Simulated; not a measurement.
# Quasiparticle gap of Ti2CO2 (MXene monolayer), part 2 of 2

How far does one-shot GW move the PBE gap of Ti2CO2 (MXene monolayer)?

PBE, then G0W0 on it, plane waves, PAW. Known limits of the many-body steps: finite bands, screening cutoff and k mesh; no spin-orbit coupling in G0W0; screening cutoff under 40 eV in some runs.

So far. Step 2 (Relaxing the structure): The program's warnings for this run: band table not solved further; xc potential rough in thin density. Step 3 (Bands along the symmetry lines): Over mesh and path the gap is 0.304 eV, from k = Γ to k = (0.500, 0.000, 0.000). The least direct gap found is 0.660 eV, at k = Γ. The program's warnings for this run: xc potential rough in thin density.

In doubt: masses and optical values from hybrid runs of this build are listed as unsure (in some of the runs), which bears on the screening that GW takes from such a start.

## 4. One-shot GW

G0W0 replaces the xc potential by a self-energy built once from the orbitals of the start. Levels are corrected in the window of bands that the input names, at points of the mesh.

This step: G0W0 on PBE, plane waves, PAW; PAW set soft_1.

input.yaml reads:

```yaml
crystal:
  lattice:
    - [3.0102786334, 0.0, 0.0]
    - [-1.5051393167, 2.606977769, 0.0]
    - [0.0, 0.0, 32.1]
  atoms:
    - { symbol: C, position: [0.0, 0.0, 0.5] }
    - { symbol: Ti, position: [0.3333333333, 0.6666666667, 0.5405404827] }
    - { symbol: Ti, position: [0.6666666667, 0.3333333333, 0.4594595173] }
    - { symbol: O, position: [0.6666666667, 0.3333333333, 0.5690138949] }
    - { symbol: O, position: [0.3333333333, 0.6666666667, 0.4309861051] }
  periodic: [true, true, false]
kpoints:
  mp_grid: { grid: [9, 9, 1] }
hamiltonian:
  xc: pbe
  pseudopotentials: { kind: paw, paw: { folder: soft_1 } }
scf:
  occupations: { method: fixed }
  convergence: { dr2_threshold: 1.0e-10 }
gw:
  n_empty_bands: 335
  ecut_chi: 70.0
  qp_bands: [v2, c2]
  qp_kpoints: band_edges
  screening: { model: contour_deformation }
```

Started as:

```
$ dft run input.yaml --threads 3 --pin off --max-ram 92160MiB --backend cuda --events-out ev --progress --plain --runs-dir out --devices 1 --max-vram 13GiB
```

Numbers of over 12 decimals in the logs are rounded to 6 here.

What it wrote:

```text
GPUs: using 1 of 1 available (devices: 1).
[...]
GPU FFT provider: cuFFT
GPU libraries: cuBLAS 13.8.2, cuFFT 12.4.0, cuSOLVER 12.3.4
Crystal: 5 atoms, lattice volume = 251.912 Å³
Basis set: ecut = 420 eV, 4763 PW (Γ)
Bands: 25, of which v1, the nominal top of the filled ones, is band 20 counted from 1 (19 counted from 0)
Symmetry: 12 space group operations
[...]
k-points: 12 of 81
[...]
GPU buffer pool allocated for 124416 grid points (all kernels)
[...]
SCF iter   1: F=—  HF=-6397.639068 eV  |F-HF|=—  |Δ(HF+E_count)|=         —  Δρ=1.02e-1  dr2=3.09e1  ethr=3.10e-3  ⟨swp⟩=6.2  Hψ=1732  notcnv=0  defer=27
[...]
SCF iter  14: F=-6390.418442 eV  HF=-6390.418442 eV  |F-HF|=6.37e-12  |Δ(HF+E_count)|=  7.09e-11  Δρ=1.19e-7  dr2=2.62e-11  ethr=1.00e-12  ⟨swp⟩=15.2  Hψ=1570  notcnv=0
SCF 1 converged in 14 iterations: F = -6390.418442 eV  dr2 = 2.62e-11
[...]
the band table was solved once the SCF had ended and its energy, with any forces and stress, was formed, with the checks that follow a solve (1958 applications of the Hamiltonian). They found nothing against the state; the energy, forces and stress were not computed again (output.eigenvalues in the input reference)
[...]
NSCF: frozen V_eff on 12 k-points
G₀W₀ screening: q 1/12
[... further progress lines ...]
[...]
SCF converged after 14 iterations
Free energy (F): -6390.418442 eV
[...]
Internal energy: -6390.418442 eV  (E = F + TS)
E sigma→0 (E₀):  -6390.418442 eV
Fermi energy:    -5.833643 eV
[...]
--- Band table (eV; the first three rows and the last of 12) ---
  k-point 0: bands = [... 16 lower, -10.3483, -6.9723, -5.8336, -5.8336, -5.1737, -5.1737, -4.3454, -4.3454, ... 1 higher]
  k-point 1: bands = [... 16 lower, -10.0580, -6.9805, -6.7969, -6.5100, -5.0259, -4.5780, -4.3487, -4.2139, ... 1 higher]
  k-point 2: bands = [... 16 lower, -9.7347, -8.4592, -7.1563, -7.0766, -5.2124, -4.4009, -4.0479, -3.5434, ... 1 higher]
  k-point 11: bands = [... 16 lower, -9.9217, -9.0070, -8.7018, -8.7018, -4.6455, -4.2169, -4.2169, -3.3944, ... 1 higher]
--- G₀W₀: contour deformation, 8 samples at zero and on the imaginary axis and 3 off it, 81 q-points, 335 empty bands' worth ---
  eigenvalues of the whole cell's RPA ε∞ on this k-mesh (on a slab, of 1 + 4πα/V) = 1.1653, 7.6861, 7.6861; static W/v taken at q = 0 is 0.341742
  gw.qp_kpoints: band_edges: 10 of 12 stored k-points solved, in 1 pass; an edge of the gap read off the rows below is read off those points alone
    valence top: of the k-points left out ik 9 came nearest to being solved in a further pass, in band 20 (counted from 1, as in the quasiparticle table): it holds the edge there only if its correction is more favourable than any solved in that band by at least 2.146 eV; those differ by 0.317 eV
    conduction bottom: of the k-points left out ik 9 came nearest to being solved in a further pass, in band 21 (counted from 1, as in the quasiparticle table): it holds the edge there only if its correction is more favourable than any solved in that band by at least 0.603 eV; those differ by 0.145 eV
  `?` marks the rows in doubt; gw_qp.tsv's column doubts and the gw_qp event give each row's grounds
    ik  band        ε_KS         Σx   Σc(E_QP)       V_xc       Z   E_QP_lin       E_QP  E_QP is
     0    19     -5.8336   -19.3237     1.1987   -18.4293  0.6560    -5.5374    -5.5293  root
     0    20     -5.8336   -19.3237     1.1987   -18.4293  0.6560    -5.5374    -5.5293  root
     0    21     -5.1737   -13.9949    -5.9178   -21.1786  0.6304    -4.0272    -3.9078  root ?
     0    22     -5.1737   -13.9949    -5.9178   -21.1786  0.6304    -4.0272    -3.9078  root ?
     1    19     -6.7969   -20.4046     2.6254   -17.8713  0.6466    -6.7059    -6.7049  root
     1    20     -6.5100   -18.6879     0.5227   -18.5515  0.6480    -6.1361    -6.1236  root
     1    21     -5.0259   -13.9180    -5.7428   -20.8768  0.6278    -3.9409    -3.8098  root ?
     1    22     -4.5780   -14.1389    -6.0273   -21.3781  0.6151    -3.4792    -3.3661  root ?
     2    19     -7.1563   -18.8023     1.0758   -18.0363  0.6421    -6.8555    -6.8464  root
     2    20     -7.0766   -20.9723     2.4686   -18.6860  0.6410    -6.8978    -6.8943  root
     2    21     -5.2124   -14.1683    -5.1619   -20.5053  0.6322    -4.1882    -4.0373  root ?
     2    22     -4.4009   -13.7745    -6.9874   -22.0504  0.6096    -3.1937    -3.1123  root
     3    19     -7.6565   -20.6384     2.5650   -18.2337  0.6337    -7.4990    -7.4963  root
     3    20     -7.4033   -19.0455     1.5732   -17.7041  0.6422    -7.1770    -7.1714  root
     3    21     -5.3799   -14.2136    -4.7992   -20.1555  0.6356    -4.4073    -4.2371  root ?
     3    22     -4.1062   -13.8103    -7.3736   -22.4944  0.6023    -2.8669    -2.7957  root
     4    19     -7.7355   -20.6693     2.8733   -17.8804  0.6362    -7.6521    -7.6511  root
     4    20     -7.3720   -19.3925     1.9569   -17.6049  0.6445    -7.2058    -7.2026  root
     4    21     -5.5138   -14.2256    -4.5432   -19.9503  0.6380    -4.5696    -4.3323  root ?
     4    22     -4.2160   -13.5519    -7.0153   -21.8114  0.6040    -3.0570    -2.9718  root
     5    19     -7.3010   -18.6294     0.9318   -18.0301  0.6395    -6.9790    -6.9685  root
     5    20     -6.8732   -21.2276     2.6881   -18.6926  0.6436    -6.7226    -6.7200  root
     5    21     -5.0871   -13.7059    -6.0175   -20.9638  0.6274    -3.9683    -3.8468  root ?
     5    22     -4.4092   -13.8665    -6.3214   -21.4077  0.6067    -3.3053    -3.1894  root ?
     6    19     -7.8299   -18.9137     1.5614   -17.6051  0.6322    -7.5837    -7.5771  root
     6    20     -7.4492   -21.1724     2.6940   -18.6437  0.6352    -7.2869    -7.2838  root
     6    21     -5.0915   -13.8723    -5.6342   -20.7098  0.6279    -4.0242    -3.8882  root ?
     6    22     -4.2055   -13.9022    -6.8289   -21.9959  0.6149    -3.0155    -2.9407  root
     7    19     -7.9546   -19.5747     2.1707   -17.5724  0.6315    -7.7895    -7.7861  root
     7    20     -7.8282   -20.8694     2.8265   -18.1607  0.6337    -7.7121    -7.7103  root
     7    21     -5.1398   -13.8717    -5.2845   -20.3199  0.6299    -4.1299    -3.9762  root ?
     7    22     -4.1406   -13.6869    -7.0388   -21.9800  0.6101    -2.9539    -2.8862  root
     8    19     -7.9154   -19.8403     2.3559   -17.6286  0.6329    -7.7736    -7.7712  root
     8    20     -7.8336   -21.1311     3.0921   -18.1081  0.6350    -7.7650    -7.7644  root
     8    21     -5.1711   -13.9242    -5.1676   -20.2475  0.6304    -4.1747    -4.0154  root ?
     8    22     -4.2405   -13.5497    -7.0708   -21.8788  0.6142    -3.0452    -2.9822  root
    11    19     -8.7018   -22.5233     3.7289   -18.9080  0.6114    -8.5899    -8.5882  root
    11    20     -8.7018   -22.5233     3.7289   -18.9080  0.6114    -8.5899    -8.5882  root
    11    21     -4.6455   -13.8319    -6.6275   -21.7473  0.6172    -3.4464    -3.3577  root
    11    22     -4.2169   -13.2300    -7.3721   -21.8761  0.6049    -3.0218    -2.9429  root
```

Wall time 43 s (1 × NVIDIA H100 80GB HBM3 (shared by 6 runs) with 3 threads of AMD EPYC 7R13 (Zen 3), shared host); peak memory 1.8 GiB.

Numbers from this step:

```
bands summed                                    : 355
plane waves in the screening matrix             : 319
q-points in the mesh                            : 81
G0W0 gap over the corrected points              : 1.197 eV
k of the valence top                            : 0, 0, 0
k of the conduction bottom                      : 0, 0.4444, 0
starting gap on the mesh                        : 0.3199 eV
Z at the valence top                            : 0.6560
Z at the conduction bottom                      : 0.6380
least direct G0W0 gap over the corrected points : 1.622 eV
```

Over 10 of 12 irreducible mesh points the G0W0 gap is 1.197 eV, from k = Γ to k = (0.000, 0.444, 0.000). The PBE gap of this run on the mesh is 0.320 eV. The two states that bound the G0W0 gap lie that far apart at the start, so the correction of the gap is 1.197 − 0.320 = +0.877 eV. The program's warnings for this run: metallic iterate. The program marks 12 of the 40 corrected levels as in doubt (energies apart), among them the conduction bottom.

Labels follow the order of the start: v1 is the top filled band, c1 the lowest empty one; levels that stay degenerate share a row, the window can cut a multiplet, doubted levels are not marked in this list, bands outside the window were not corrected, and the list may be a part of the corrected levels. The levels before and after the correction (eV, zero at the valence-band top of each column):

```csv
,conduction bottom,valence top
Kohn-Sham,0.32,0.00
G0W0,1.20,0.00
```

```csv
,level,occupation,energy (eV)
Kohn-Sham,Γ v2-v1,2,0.000
Kohn-Sham,Γ c1-c2,0,0.660
Kohn-Sham,(0 0.444 0) v2,2,-1.902
Kohn-Sham,(0 0.444 0) v1,2,-1.538
Kohn-Sham,(0 0.444 0) c1,0,0.320
Kohn-Sham,(0 0.444 0) c2,0,1.618
G0W0,Γ v2-v1,2,0.000
G0W0,Γ c1-c2,0,1.622
G0W0,(0 0.444 0) v2,2,-2.122
G0W0,(0 0.444 0) v1,2,-1.673
G0W0,(0 0.444 0) c1,0,1.197
G0W0,(0 0.444 0) c2,0,2.558
```

The parts of the quasiparticle energy for the two states that bound the G0W0 gap, in eV on the run's own scale (QP = start + Σx + Σc − Vxc, with Σc at the quasiparticle energy):

```csv
edge,k,band,start,Σx,Σc,Vxc,Z,QP
valence top,Γ,19,−5.834,−19.324,1.199,−18.429,0.656,−5.529
conduction bottom,"(0.000, 0.444, 0.000)",21,−5.514,−14.226,−4.543,−19.950,0.638,−4.332
```

## 5. Spin-orbit coupling

This run has two-component orbitals with spin-orbit coupling.

This step: DFT, PBE with spin-orbit coupling, plane waves, PAW; PAW set soft_1.

input.yaml, as its differences from that of step 4:

```diff
@@ -14,13 +14,17 @@
   mp_grid: { grid: [9, 9, 1] }
+  band_path:
+    path: [[0.0, 0.0, 0.0], [0.5, 0.0, 0.0], [0.3333333333, 0.3333333333, 0.0]]
+    npoints: 1
 hamiltonian:
   xc: pbe
-  pseudopotentials: { kind: paw, paw: { folder: soft_1 } }
+  pseudopotentials: { kind: paw_fr, paw: { folder: soft_1 } }
 scf:
-  occupations: { method: fixed }
-  convergence: { dr2_threshold: 1.0e-10 }
-gw:
-  n_empty_bands: 335
-  ecut_chi: 70.0
-  qp_bands: [v2, c2]
-  qp_kpoints: band_edges
-  screening: { model: contour_deformation }
+  occupations: { method: fermi_dirac, width: 0.02 }
+  n_extra_bands: 10
+magnetization:
+  noncollinear: true
+  spin_orbit: true
+output:
+  eigenvalues: true
+  forces: true
+  stress: true
```

What it wrote:

```text
[...]
GPUs: using 1 of 1 available (devices: 1).
[...]
non-collinear run that drives no moment, with spin-orbit: no starting moment large enough to seed its density (crystal.atoms[].spin), no starting occupations that ask for one, no magnetisation constraint and no magnetic field, so the semilocal B_xc is pinned to zero
[...]
GPU FFT provider: cuFFT
GPU libraries: cuBLAS 13.8.2, cuFFT 12.4.0, cuSOLVER 12.3.4
Crystal: 5 atoms, lattice volume = 251.912 Å³
Basis set: ecut = 420 eV, 4763 PW (Γ), exchange–correlation on 48×48×432 points (8 copies of the dense FFT grid, shifted against one another)
Bands: 50, of which v1, the nominal top of the filled ones, is band 40 counted from 1 (39 counted from 0)
Symmetry: 12 space group operations + 12 with time reversal
[...]
k-points: 12 of 81
Projection manifold: j_resolved (fully-relativistic pseudo-atomic orbitals)
[...]
GPU buffer pool allocated for 124416 grid points (all kernels)
[...]
SCF iter   1: F=—  HF=-6397.788206 eV  |F-HF|=—  |Δ(HF+E_count)|=         —  Δρ=1.02e-1  dr2=3.09e1  dr2_m=0.00e0 (ungated)  ethr=3.10e-3  |M|=0.00e0 ∫|m|=0.00e0 μB  |m|>n=0.0e0 m-floor=0.0e0 τ_xc=0.0e0  β_m=0.30  ⟨swp⟩=10.4  Hψ=2034  notcnv=0
[...]
spin=Noncollinear: Resta preconditioning applied to the charge; magnetization (m_x, m_y, m_z) channels mix plain (no charge-response kernel on spin).
[...]
SCF converged after 9 iterations
Magnetization: |M| = 0.0000 μB,  M = (+0.0000, +0.0000, +0.0000) μB
Absolute magnetization: 0.0000 μB (∫|m|)
  site 0: m = (+0.0000, +0.0000, +0.0000) μB, |m| = 0.0000 μB  (R = 0.90 Å)
  site 1: m = (+0.0000, +0.0000, +0.0000) μB, |m| = 0.0000 μB  (R = 0.81 Å)
  site 2: m = (+0.0000, +0.0000, +0.0000) μB, |m| = 0.0000 μB  (R = 0.81 Å)
  site 3: m = (+0.0000, +0.0000, +0.0000) μB, |m| = 0.0000 μB  (R = 0.81 Å)
  site 4: m = (+0.0000, +0.0000, +0.0000) μB, |m| = 0.0000 μB  (R = 0.81 Å)
Free energy (F): -6390.561685 eV
[...]
Internal energy: -6390.561674 eV  (E = F + TS)
E sigma→0 (E₀):  -6390.561680 eV
Entropy (-TS):   -0.000011 eV (-0.002 meV/atom)
Fermi energy:    -5.684078 eV
[...]
--- Forces (eV/Å), atoms counted from 1 ---
  atom   1  C      0.00000000    -0.00000000     0.00000000
  atom   2  Ti     0.00000000    -0.00000000     0.10200948
  atom   3  Ti    -0.00000000     0.00000000    -0.10200948
  atom   4  O     -0.00000000    -0.00000000     0.04988102
  atom   5  O     -0.00000000     0.00000000    -0.04988102
  max |Σ_I F_I| component: 1.39e-17 eV/Å
--- 2D stress c σ (N/m, compression-positive) ---
        2.535861       0.000000       0.000000
        0.000000       2.535861       0.000000
        0.000000       0.000000       0.000000
  P = ½ c Tr σ = 2.5359 N/m
--- Band table (eV; the first three rows and the last of 12) ---
  k-point 0: bands = [... 36 lower, -5.8426, -5.8426, -5.8253, -5.8253, -5.1750, -5.1750, -5.1730, -5.1730, ... 6 higher]
  k-point 1: bands = [... 36 lower, -6.7972, -6.7972, -6.5101, -6.5101, -5.0262, -5.0262, -4.5783, -4.5783, ... 6 higher]
  k-point 2: bands = [... 36 lower, -7.1572, -7.1572, -7.0763, -7.0763, -5.2126, -5.2126, -4.4011, -4.4011, ... 6 higher]
  k-point 11: bands = [... 36 lower, -8.7032, -8.7032, -8.7008, -8.7008, -4.6457, -4.6457, -4.2178, -4.2178, ... 6 higher]
```

Run time: 8.7 s. Hardware: 1 × NVIDIA H100 80GB HBM3 (shared by 6 runs) with 3 threads; peak memory 1 GiB; 13 s of CPU time.

Numbers from this step:

| Item | Value |
| --- | --- |
| gap | 0.2951 eV |
| valence top at | Γ |
| conduction bottom at | M |
| least direct gap | 0.6503 eV |
| cell height | 32.10 Å |
| thickness between outer atoms | 4.431 Å |
| ionisation potential (top face) | 5.825 eV |
| electron affinity (top face) | 5.530 eV |

Over mesh and listed points the gap is 0.295 eV, from k = Γ to k = (0.500, 0.000, 0.000). The least direct gap found is 0.650 eV, at k = Γ. PBE+SOC against PBE: 0.295 − 0.304 = −0.009 eV, with the same mesh, set of files (read in its fully relativistic form for the spin-orbit run) and cutoff, and both edges at the same k points. The spin-orbit run sees mesh and listed points alone, so its gap is an upper bound: the coupling can move an edge off these points, and the change over the zone, its sign included where it is small, is not known.

## 6. Side by side

Each gap is the least one over the points named; times are wall times on shared hosts, not benchmarks. A G0W0 time includes the run's own self-consistent start. Runs with listed points see these and the mesh alone, so an edge that moves elsewhere is missed. Rows marked * are further runs, not shown as steps, whose inputs differ from the G0W0 step on the same start in the columns given; solver thresholds can differ too. Rows marked ? have an edge level that the program doubts.

```csv
level,mesh,"files, cutoff","bands summed, screening",points,gap (eV),valence top,conduction bottom,least direct gap (eV),time
PBE,9×9×1,"soft_1 PAW, 420 eV",-,mesh and path,0.304,Γ,"(0.500, 0.000, 0.000)",0.660,13 s
PBE+SOC,9×9×1,"soft_1 PAW, 420 eV",-,mesh and listed points,0.295,Γ,"(0.500, 0.000, 0.000)",0.650,8.7 s
G0W0@PBE*?,9×9×1,"soft_1 PAW, 420 eV","153, 38 eV",10 of 12 irreducible mesh points,1.191,Γ,"(0.000, 0.444, 0.000)",1.654,23 s
G0W0@PBE?,9×9×1,"soft_1 PAW, 420 eV","355, 70 eV",10 of 12 irreducible mesh points,1.197,Γ,"(0.000, 0.444, 0.000)",1.622,43 s
```

## 7. Summary of results

```yaml
pbe_gap_over_mesh_and_path: 0.304 eV, from k = Γ to k = (0.500, 0.000, 0.000)
g0w0_pbe_gap_over_10_of_12_irreducible_mesh_points: 1.197 eV, from k = Γ to k = (0.000, 0.444, 0.000)
pbe_soc_gap_over_mesh_and_listed_points: 0.295 eV
gw_settings: 9×9×1 mesh, 335 empty bands, screening to 70 eV, PAW set soft_1 files
known_limits: finite bands, screening cutoff and k mesh; no spin-orbit coupling in G0W0; screening cutoff under 40 eV in some runs
```

**Reading.** Over 10 of 12 irreducible mesh points the G0W0 gap is 1.197 eV, from k = Γ to k = (0.000, 0.444, 0.000). The PBE gap of this run on the mesh is 0.320 eV. The two states that bound the G0W0 gap lie that far apart at the start, so the correction of the gap is 1.197 − 0.320 = +0.877 eV. The valence state moves by −5.529 − (−5.834) = +0.305 eV and the conduction state by −4.332 − (−5.514) = +1.182 eV, on the run's own scale; how far single levels stand from their limit in bands is not shown. Over mesh and path, PBE puts the conduction bottom at k = (0.500, 0.000, 0.000), where no G0W0 correction was computed. The G0W0 gap over the whole zone is therefore not known from this run; at its settings it can only be equal to or under the 1.197 eV found, and no correction is carried over from another point. For the start itself the gap is 0.304 eV over mesh and path and 0.320 eV on the mesh of the G0W0 run. From 153 bands and 38 eV to 355 bands and 70 eV the gap moves by 1.197 − 1.191 = +0.006 eV; bands and screening cutoff rise together, so their parts are not told apart. Two runs can't test a law of convergence, so the limit is not known. G0W0 on other starts in this series, not shown as steps and not all at these settings: 1.343 eV on HSE06 (9×9×1, soft_1 PAW, 175 bands, 42 eV). PBE+SOC against PBE: 0.295 − 0.304 = −0.009 eV, with the same mesh, set of files (read in its fully relativistic form for the spin-orbit run) and cutoff, and both edges at the same k points. The spin-orbit run sees mesh and listed points alone, so its gap is an upper bound: the coupling can move an edge off these points, and the change over the zone, its sign included where it is small, is not known. What spin-orbit coupling does to the G0W0 levels was not computed, so no sum with the G0W0 gap is formed. For the G0W0 step: the program's warnings for this run: metallic iterate. The program marks 12 of the 40 corrected levels as in doubt (energies apart), among them the conduction bottom. For the further run with 153 bands on the 9×9×1 mesh, the program warns: metallic iterate. The G0W0 runs are scalar-relativistic. No pair of G0W0 runs that differ in the mesh alone is shown (9×9×1 is a supercell whose nearest images lie 27 Å apart), so the error from the mesh is not known here. G0W0 is shown with one set of atomic data (soft_1 PAW), so the error from the files is not known here. A screening cutoff under 40 eV is crude: G0W0@PBE with 153 bands at 38 eV.

[Paths, hosts, dates, memory and timing lines, banners, echoed tables and standing remarks are left out of the program output.]

[Logs are printed without paths, hosts, clocks, repeated set-up lines and the standing remarks that a program may print on its own settings, such as how far it seeks lower states.]

[Runs of the session that timed out or met a known fault of the program may be left out.]

[Cells called generated may have been cut or substituted from an entry of the Crystallography Open Database or the Materials Project.]

[Hosts, paths, dates, database ids (printed as entryN), source tags and the programs' standing remarks are cut or masked in the printed files.]
